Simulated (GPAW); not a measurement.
**Near-edge structure at the C K edge of rock-salt (TiC)₁₋ₓ(ZrC)ₓ at x = 0.25**

Aim: the C K edge in rock-salt (TiC)₁₋ₓ(ZrC)ₓ at x = 0.25, one member of a composition series.

Calculated with GPAW 26.7.0; X-ray absorption from dipole matrix elements to empty bands, plane-wave PAW PBE.

This is a report of a sequence of runs, with most program output left out.

### Step 1. The structure

The cell holds 16 atoms: 6 Ti, 8 C and 2 Zr. Its edges and angles: a = 6.252 Å, b = 6.252 Å, c = 6.252 Å, α = 60.0°, β = 60.0°, γ = 60.0°. 16-atom rock-salt cell, 2 of 8 Ti sites taken by Zr at random, lattice constants typed for the ends and interpolated (Vegard).

### Step 2. Relaxation

Bond lengths around the absorber set the edge shape, so the atoms are relaxed before any spectrum.

relax.py

```python
import numpy as np
from ase import Atoms
from ase.parallel import parprint, paropen
from gpaw import GPAW, PW, FermiDirac, Mixer, MixerDif, setup_paths
from ase.optimize import BFGS

atoms = Atoms('TiCTiCTiCTiCZrCZrCTiCTiC',
    cell=[[0, 4.421, 4.421],
     [4.421, 0, 4.421],
     [4.421, 4.421, 0]],
    scaled_positions=[[0.001115, 0.002661, 0.00165],
     [0.751949, 0.24779, 0.246156],
     [0.00033, 0.003996, 0.499147],
     [0.749933, 0.250275, 0.74962],
     [0.000124, 0.497013, 0.998483],
     [0.750699, 0.751417, 0.25115],
     [0.996984, 0.500862, 0.502339],
     [0.748197, 0.748494, 0.749254],
     [0.500758, 0.999649, 0.998059],
     [0.248344, 0.249332, 0.24746],
     [0.49881, 0.998133, 0.497897],
     [0.25204, 0.248645, 0.749799],
     [0.50074, 0.499078, 0.999807],
     [0.248535, 0.74911, 0.248322],
     [0.500981, 0.503547, 0.498542],
     [0.249307, 0.750468, 0.747669]],
    pbc=True)
atoms.calc = GPAW(legacy_gpaw=True, mode=PW(500, force_complex_dtype=True), xc='PBE', setups={},
    kpts={'size': (4, 4, 4), 'gamma': True}, occupations=FermiDirac(0.08),
    charge=0, mixer=Mixer(0.1, 5, 50), maxiter=150,
    convergence={'density': 0.0001, 'eigenstates': 1e-6}, txt='relax.txt')
steps = []
opt = BFGS(atoms, logfile='-')
opt.attach(lambda: steps.append([atoms.get_potential_energy(), float(np.linalg.norm(atoms.get_forces(), axis=1).max())]))
done = opt.run(fmax=0.05, steps=30)
out = dict(done=bool(done), steps=steps, frac=atoms.get_scaled_positions().tolist())
import json
with paropen('out.json', 'w') as f:
    json.dump(out, f)
```

Run with:

```console
$ OMP_NUM_THREADS=1 mpirun -n 4 gpaw python relax.py
```

It took 7.7 min on 4 MPI ranks of Arm Neoverse V2, shared host; peak memory 0.43 GiB.

In 5 steps the energy fell by 389 meV (energies extrapolated to zero smearing) and the largest force to 0.039 eV/Å. Atom 12 (C; the text counts from 1, the script from 0) is among those that moved most, by 0.08 Å.

### Step 3. Ground state of the crystal

A plain self-consistent run shows whether there is a gap, which decides the set-up of the core-hole run.

scf.py

```python
import numpy as np
from ase import Atoms
from ase.parallel import parprint, paropen
from gpaw import GPAW, PW, FermiDirac, Mixer, MixerDif, setup_paths
from gpaw.test import gen
setup_paths.insert(0, '.')
gen('C', name='nch1s', xcname='PBE', corehole=(1, 0, 0), write_xml=True)
from gpaw.mpi import world
world.barrier()

atoms = Atoms('TiCTiCTiCTiCZrCZrCTiCTiC',
    cell=[[0, 4.421, 4.421],
     [4.421, 0, 4.421],
     [4.421, 4.421, 0]],
    scaled_positions=[[0.9999594, 0.999706, 0.9994698],
     [0.7554458, 0.255498, 0.2434858],
     [0.9999933, 0.0003732, 0.4988168],
     [0.7554038, 0.2556138, 0.7435779],
     [0.0000907, 0.4999234, 0.9989224],
     [0.7612673, 0.7389045, 0.2491806],
     [0.9997417, 0.5001526, 0.4991129],
     [0.7608391, 0.7386235, 0.7492542],
     [0.5001892, 0.9998233, 0.9992234],
     [0.238501, 0.2609842, 0.2493004],
     [0.4998234, 0.0001236, 0.4991232],
     [0.2389215, 0.2614317, 0.7491447],
     [0.4998153, 0.4999596, 0.9988244],
     [0.2446228, 0.7446383, 0.2545005],
     [0.4997495, 0.5000865, 0.4991493],
     [0.2444855, 0.7446373, 0.7542786]],
    pbc=True)
atoms.calc = calc = GPAW(legacy_gpaw=True, mode=PW(500, force_complex_dtype=True), xc='PBE', setups={5: 'nch1s'},
    kpts={'size': (4, 4, 4), 'gamma': True}, occupations=FermiDirac(0.05),
    charge=0, mixer=Mixer(0.1, 5, 50), maxiter=150,
    convergence={'density': 0.0001, 'eigenstates': 1e-6}, txt='scf.txt')
energy = atoms.get_potential_energy() + calc.get_reference_energy()
ef = calc.get_fermi_level()
out = dict(energy=energy, fermi=ef, forces=atoms.get_forces().tolist())
parprint(f'all-electron energy {energy:.4f} eV, Fermi level {ef:.4f} eV')
ev = np.array([[calc.get_eigenvalues(k, s) for k in range(len(calc.get_ibz_k_points()))] for s in range(calc.get_number_of_spins())])
out['homo'], out['lumo'], out['counts'] = ev[ev < ef].max(), ev[ev > ef].min(), sorted(set((ev < ef).sum((0, 2)).tolist()))
out['filled'] = (ev[:, 0] < ef).sum(1).tolist()
import json
with paropen('out.json', 'w') as f:
    json.dump(out, f)
```

Run with:

```console
$ OMP_NUM_THREADS=1 mpirun -n 4 gpaw python scf.py
```

Run time: 2.5 min. Hardware: 4 MPI ranks; peak memory 0.43 GiB; 9.9 min of CPU time.

The mesh shows no gap, so the system is treated as a metal and the core electron is put at the Fermi level (neutral cell).

### Step 4. Cell without a hole, the energy reference

The photon energy needs a difference of total energies, so the cell and mesh of the coming hole run are first run without a hole.

Changes to scf.py since step 3:

```diff
@@ -32,3 +32,3 @@
 atoms.calc = calc = GPAW(legacy_gpaw=True, mode=PW(500, force_complex_dtype=True), xc='PBE', setups={5: 'nch1s'},
-    kpts={'size': (4, 4, 4), 'gamma': True}, occupations=FermiDirac(0.05),
+    kpts={'size': (4, 4, 4), 'gamma': True}, occupations=FermiDirac(0.1),
     charge=0, mixer=Mixer(0.1, 5, 50), maxiter=150,
```

Run time: 2.5 min. Hardware: 4 MPI ranks; peak memory 0.43 GiB; 10 min of CPU time.

Reference energy: -343493.122 eV with the cores included.

### Step 5. Spectrum with XCH, C atom 6

The holes are 6.3 Å apart. In GPAW the data set carries the hole's charge, so charge=0 means a charged cell and charge=-1 a neutral one. The excited electron is kept in the cell, where it fills the lowest empty states and screens the hole. After the field has converged, empty bands are computed with the density fixed and the dipole matrix elements are summed.

The absorber has 2 Ti at 2.16 Å, 2 Ti at 2.21 Å and 2 Zr at 2.26 Å (distorted octahedral).

xas.py

```python
import numpy as np
from ase import Atoms
from ase.parallel import parprint, paropen
from gpaw import GPAW, PW, FermiDirac, Mixer, MixerDif, setup_paths
from gpaw.test import gen
setup_paths.insert(0, '.')
gen('C', name='fch1s', xcname='PBE', corehole=(1, 0, 1), write_xml=True)
from gpaw.mpi import world
world.barrier()

atoms = Atoms('TiCTiCTiCTiCZrCZrCTiCTiC',
    cell=[[0, 4.421, 4.421],
     [4.421, 0, 4.421],
     [4.421, 4.421, 0]],
    scaled_positions=[[0.9999594, 0.999706, 0.9994698],
     [0.7554458, 0.255498, 0.2434858],
     [0.9999933, 0.0003732, 0.4988168],
     [0.7554038, 0.2556138, 0.7435779],
     [0.0000907, 0.4999234, 0.9989224],
     [0.7612673, 0.7389045, 0.2491806],
     [0.9997417, 0.5001526, 0.4991129],
     [0.7608391, 0.7386235, 0.7492542],
     [0.5001892, 0.9998233, 0.9992234],
     [0.238501, 0.2609842, 0.2493004],
     [0.4998234, 0.0001236, 0.4991232],
     [0.2389215, 0.2614317, 0.7491447],
     [0.4998153, 0.4999596, 0.9988244],
     [0.2446228, 0.7446383, 0.2545005],
     [0.4997495, 0.5000865, 0.4991493],
     [0.2444855, 0.7446373, 0.7542786]],
    pbc=True)
atoms.calc = calc = GPAW(legacy_gpaw=True, mode=PW(500, force_complex_dtype=True), xc='PBE', setups={5: 'fch1s'},
    kpts={'size': (4, 4, 4), 'gamma': True}, occupations=FermiDirac(0.1),
    charge=-1, mixer=Mixer(0.1, 5, 50), maxiter=150,
    convergence={'density': 0.0001, 'eigenstates': 1e-6}, txt='scf.txt')
energy = atoms.get_potential_energy() + calc.get_reference_energy()
ef = calc.get_fermi_level()
out = dict(energy=energy, fermi=ef, forces=atoms.get_forces().tolist())
parprint(f'all-electron energy {energy:.4f} eV, Fermi level {ef:.4f} eV')
ev = np.array([[calc.get_eigenvalues(k, s) for k in range(len(calc.get_ibz_k_points()))] for s in range(calc.get_number_of_spins())])
out['homo'], out['lumo'], out['counts'] = ev[ev < ef].max(), ev[ev > ef].min(), sorted(set((ev < ef).sum((0, 2)).tolist()))
out['filled'] = (ev[:, 0] < ef).sum(1).tolist()

from ase.units import Ha
from gpaw.xas import dipole_matrix_elements
nb = int(calc.get_number_of_electrons() / 2) + 130
top, nb = nb, nb + 8 + nb // 12
nscf = calc.fixed_density(kpts={'size': (6, 6, 6), 'gamma': True}, nbands=nb,
    convergence={'bands': top, 'eigenstates': 5e-3}, maxiter=60, txt='nscf.txt')
cell = atoms.cell.array
ops = [cell.T @ U.T @ np.linalg.inv(cell.T) for U in nscf.wfs.kd.symmetry.op_scc]
E = np.arange(-6, 30, 0.1)
fwhm = np.interp(E, [4, 25], [0.9, 3.5])
Y, X, zero, highest = 0, 0, 1e9, 1e9
for spin in range(nscf.get_number_of_spins()):
    wfs = nscf.wfs
    mine = wfs.bd.get_slice()  # this rank's bands
    A = dipole_matrix_elements(wfs.setups[5])
    eps = np.zeros((wfs.kd.nibzkpts, nb))
    d = np.zeros((3, A.shape[1], wfs.kd.nibzkpts, nb), complex)
    for kpt in wfs.kpt_u:
        if kpt.s == spin and 5 in kpt.P_ani:
            eps[kpt.k, mine] = kpt.eps_n * Ha
            d[:, :, kpt.k, mine] = (kpt.weight * wfs.nspins / 2) ** 0.5 * np.inner(A, kpt.P_ani[5])
    world.sum(eps)
    world.sum(d)
    T = np.einsum('amkn,bmkn->abkn', d, d.conj()).real
    T = sum(np.einsum('ai,ijkn,bj->abkn', R, T, R) for R in ops) / len(ops)
    empty = eps > ef
    zero, highest = min(zero, eps[empty].min()), min(highest, eps[:, top - 1].min())
    lines = [(eps, T, empty)] if spin == 0 else lines + [(eps, T, empty)]
for eps, T, empty in lines:
    f = np.einsum('aakn->akn', T).reshape(3, -1)
    x = eps.ravel() - zero
    w = np.interp(x, E, fwhm) / 2.35482
    g = np.exp(-0.5 * ((E[:, None] - x) / w) ** 2) / (w * (2 * np.pi) ** 0.5)
    Y = Y + (f * empty.ravel()) @ g.T
    X = X + (f * ~empty.ravel()) @ g.T
out.update(E=E.round(2).tolist(), xas=Y.tolist(), xes=X.tolist(), zero=zero, valid=highest - zero, nk=len(eps), nb=nb)
for i in range(0, len(E), 10):
    parprint(f'{E[i]:7.2f}', *(f'{v:10.3e}' for v in Y[:, i]))
import json
with paropen('out.json', 'w') as f:
    json.dump(out, f)
```

Run with:

```console
$ OMP_NUM_THREADS=1 mpirun -n 4 gpaw python xas.py
```

Elapsed: 11 min, on 4 MPI ranks; peak memory 1.2 GiB.

The C K spectrum, C atom 6, excited-electron core hole (neutral cell) (energy from the lowest empty level; intensity scaled to a mean of 1 over the first 20 eV):

| E (eV) | isotropic | ε ∥ x | ε ∥ z |
| --- | --- | --- | --- |
| -2.0 | 0.00 | 0.00 | 0.00 |
| -1.0 | 0.00 | 0.00 | 0.00 |
| 0.0 | 0.33 | 0.34 | 0.31 |
| 1.0 | 0.81 | 0.88 | 0.66 |
| 2.0 | 1.23 | 1.46 | 0.77 |
| 3.0 | 1.80 | 1.61 | 2.17 |
| 4.0 | 1.92 | 1.34 | 3.08 |
| 5.0 | 1.19 | 1.12 | 1.33 |
| 6.0 | 0.86 | 0.64 | 1.30 |
| 7.0 | 0.43 | 0.41 | 0.48 |
| 8.0 | 0.83 | 1.19 | 0.11 |
| 9.0 | 1.00 | 1.34 | 0.32 |
| 10.0 | 0.92 | 0.98 | 0.79 |
| 11.0 | 0.88 | 0.82 | 0.99 |
| 12.0 | 1.22 | 1.15 | 1.36 |
| 13.0 | 1.67 | 1.56 | 1.89 |
| 14.0 | 1.49 | 1.41 | 1.64 |
| 15.0 | 1.07 | 1.11 | 0.99 |
| 16.0 | 0.73 | 0.81 | 0.56 |
| 17.0 | 0.53 | 0.54 | 0.50 |
| 18.0 | 0.50 | 0.46 | 0.57 |
| 19.0 | 0.48 | 0.45 | 0.53 |
| 20.0 | 0.42 | 0.42 | 0.42 |
| 21.0 | 0.36 | 0.36 | 0.35 |
| 22.0 | 0.31 | 0.31 | 0.31 |
| 23.0 | 0.28 | 0.27 | 0.29 |
| 24.0 | 0.30 | 0.29 | 0.31 |
| 25.0 | 0.40 | 0.40 | 0.40 |
| 26.0 | 0.59 | 0.59 | 0.59 |
| 27.0 | 0.79 | 0.79 | 0.79 |
| 28.0 | 0.92 | 0.91 | 0.93 |
| 29.0 | 0.96 | 0.95 | 0.99 |

Main maxima below 24 eV (height): 3.1 eV (1.80), 4.1 eV (1.93), 8.9 eV (1.01) and 13.2 eV (1.68). A K edge sees empty p states; the first features are C p mixed into the empty d states of the Ti and Zr neighbours, and the broad ones above probably into the cations' higher empty bands.

The total-energy difference is 287.89 eV. One term is added: -6.71 eV, since the hole is spin-paired here and a spin-polarised one costs that much less in the free atom (computed apart). The photon energy is then 281.18 eV. The functional leaves an error of a few eV in such absolute values.

### Step 6. Reference energy of the cell

The absorbing element, whose data set is made anew, changes for the next run, so it gets a reference energy of its own.

Changes to scf.py since step 4:

```diff
@@ -6,3 +6,3 @@
 setup_paths.insert(0, '.')
-gen('C', name='nch1s', xcname='PBE', corehole=(1, 0, 0), write_xml=True)
+gen('Ti', name='nch1s', xcname='PBE', corehole=(1, 0, 0), write_xml=True)
 from gpaw.mpi import world
@@ -31,3 +31,3 @@
     pbc=True)
-atoms.calc = calc = GPAW(legacy_gpaw=True, mode=PW(500, force_complex_dtype=True), xc='PBE', setups={5: 'nch1s'},
+atoms.calc = calc = GPAW(legacy_gpaw=True, mode=PW(500, force_complex_dtype=True), xc='PBE', setups={0: 'nch1s'},
     kpts={'size': (4, 4, 4), 'gamma': True}, occupations=FermiDirac(0.1),
```

Run with:

```console
$ OMP_NUM_THREADS=1 mpirun -n 4 gpaw python scf.py
```

Wall time 2.5 min (4 MPI ranks); peak memory 0.43 GiB; 10 min of CPU time.

Reference energy: -343493.122 eV with the cores included.

### Step 7. Spectrum with XCH, Ti atom 1

The holes are 6.3 Å apart. The excited electron is kept in the cell, where it fills the lowest empty states and screens the hole. After the field has converged, empty bands are computed with the density fixed and the dipole matrix elements are summed.

The absorber has 6 C at 2.21 Å (octahedral).

Changes to xas.py since step 5:

```diff
@@ -6,3 +6,3 @@
 setup_paths.insert(0, '.')
-gen('C', name='fch1s', xcname='PBE', corehole=(1, 0, 1), write_xml=True)
+gen('Ti', name='fch1s', xcname='PBE', corehole=(1, 0, 1), write_xml=True)
 from gpaw.mpi import world
@@ -31,3 +31,3 @@
     pbc=True)
-atoms.calc = calc = GPAW(legacy_gpaw=True, mode=PW(500, force_complex_dtype=True), xc='PBE', setups={5: 'fch1s'},
+atoms.calc = calc = GPAW(legacy_gpaw=True, mode=PW(500, force_complex_dtype=True), xc='PBE', setups={0: 'fch1s'},
     kpts={'size': (4, 4, 4), 'gamma': True}, occupations=FermiDirac(0.1),
@@ -52,3 +52,3 @@
 E = np.arange(-6, 30, 0.1)
-fwhm = np.interp(E, [4, 25], [0.9, 3.5])
+fwhm = np.interp(E, [4, 25], [0.94, 3.5])
 Y, X, zero, highest = 0, 0, 1e9, 1e9
@@ -57,3 +57,3 @@
     mine = wfs.bd.get_slice()  # this rank's bands
-    A = dipole_matrix_elements(wfs.setups[5])
+    A = dipole_matrix_elements(wfs.setups[0])
     eps = np.zeros((wfs.kd.nibzkpts, nb))
@@ -61,5 +61,5 @@
     for kpt in wfs.kpt_u:
-        if kpt.s == spin and 5 in kpt.P_ani:
+        if kpt.s == spin and 0 in kpt.P_ani:
             eps[kpt.k, mine] = kpt.eps_n * Ha
-            d[:, :, kpt.k, mine] = (kpt.weight * wfs.nspins / 2) ** 0.5 * np.inner(A, kpt.P_ani[5])
+            d[:, :, kpt.k, mine] = (kpt.weight * wfs.nspins / 2) ** 0.5 * np.inner(A, kpt.P_ani[0])
     world.sum(eps)
```

Run with:

```console
$ OMP_NUM_THREADS=1 mpirun -n 4 gpaw python xas.py
```

Run time: 11 min. Hardware: 4 MPI ranks; peak memory 1.2 GiB; 46 min of CPU time.

The Ti K spectrum, Ti atom 1, excited-electron core hole (neutral cell) (energy from the lowest empty level; intensity scaled to a mean of 1 over the first 20 eV):

| E (eV) | isotropic | ε ∥ x | ε ∥ z |
| --- | --- | --- | --- |
| -2.0 | 0.00 | 0.00 | 0.00 |
| -1.0 | 0.00 | 0.00 | 0.00 |
| 0.0 | 0.12 | 0.12 | 0.11 |
| 1.0 | 0.10 | 0.11 | 0.09 |
| 2.0 | 0.14 | 0.14 | 0.12 |
| 3.0 | 0.25 | 0.28 | 0.18 |
| 4.0 | 0.29 | 0.30 | 0.27 |
| 5.0 | 0.48 | 0.46 | 0.53 |
| 6.0 | 0.44 | 0.45 | 0.43 |
| 7.0 | 0.12 | 0.12 | 0.11 |
| 8.0 | 0.19 | 0.19 | 0.19 |
| 9.0 | 0.50 | 0.50 | 0.51 |
| 10.0 | 1.03 | 0.97 | 1.15 |
| 11.0 | 1.16 | 1.09 | 1.30 |
| 12.0 | 1.15 | 1.19 | 1.08 |
| 13.0 | 1.66 | 1.79 | 1.41 |
| 14.0 | 2.00 | 2.04 | 1.92 |
| 15.0 | 1.92 | 1.91 | 1.95 |
| 16.0 | 1.97 | 1.97 | 1.98 |
| 17.0 | 2.09 | 2.06 | 2.16 |
| 18.0 | 2.00 | 1.93 | 2.13 |
| 19.0 | 1.68 | 1.64 | 1.77 |
| 20.0 | 1.36 | 1.36 | 1.35 |
| 21.0 | 1.14 | 1.16 | 1.08 |
| 22.0 | 1.00 | 1.03 | 0.95 |
| 23.0 | 0.92 | 0.94 | 0.88 |
| 24.0 | 0.93 | 0.94 | 0.91 |
| 25.0 | 1.04 | 1.05 | 1.03 |
| 26.0 | 1.21 | 1.20 | 1.21 |
| 27.0 | 1.31 | 1.31 | 1.32 |
| 28.0 | 1.32 | 1.32 | 1.32 |
| 29.0 | 1.30 | 1.31 | 1.27 |

Main maxima below 29 eV (height): 0.4 eV (0.16), 5.5 eV (0.55), 10.7 eV (1.19), 14.1 eV (2.00), 17.2 eV (2.10) and 27.6 eV (1.33). A K edge sees empty p states. The first eV above the zero hold little dipole weight, as the lowest empty bands are of d character; the main edge, of 4p character, rises through 0.6 near 9 eV above the zero.

The total-energy difference is 4983.56 eV. One term is added: -22.82 eV, since the hole is spin-paired here and a spin-polarised one costs that much less in the free atom (computed apart). The photon energy is then 4960.74 eV. The tabulated edge of the element is 4966 eV. The functional leaves an error of a few eV in such absolute values.

### Step 8. Outcome

| Quantity | Value |
| --- | --- |
| absorber and edge | C K, atom 6 of the ground-state input (counted from 1) |
| surroundings | 2 Ti at 2.16 Å, 2 Ti at 2.21 Å and 2 Zr at 2.26 Å (distorted octahedral) |
| highest intensity below 16 eV | 4.1 eV above the zero, height 1.93 |
| photon energy of the zero, with the added terms | 281.2 eV (raw 287.9 eV; uncertain by a few eV) |

What this shows: The C K edge of atom 6, with 2 Ti at 2.16 Å, 2 Ti at 2.21 Å and 2 Zr at 2.26 Å (distorted octahedral), has its highest intensity of the first 16 eV at 4.1 eV above the zero, near 285 eV in photon energy (uncertain by a few eV), 1.9 times the mean level of the first 20 eV (Gaussian full width 0.9 eV up to 4 eV, rising linearly to 3.5 eV at 25 eV). At the C K edge of atom 6 polarisation matters most near 4.0 eV, where the curves differ by 1.7 on this scale. The holes are only 6.3 Å apart, so the shape is probably not converged with cell size; no larger cell was run here. Lifetime broadening is put in by hand, and intensities beyond about 20 eV depend on it and on the partial waves; weight that the partial waves miss at high energy is lost.

[Logs are printed without paths, hosts, clocks, repeated set-up lines and the standing remarks that a program may print on its own settings, such as how far it seeks lower states.]

[Hosts, paths, dates, database ids (printed as entryN), source tags and the programs' standing remarks are cut or masked in the printed files.]

[Lists of maxima count a maximum above −3 eV only where it reaches 4 % of the highest in the window and stands out from its surroundings by 2 % of it (1.5 % where it reaches 55 %); shoulders and weaker maxima are passed over, and of the rest the first, up to two pre-edge ones and the few strongest are named.]
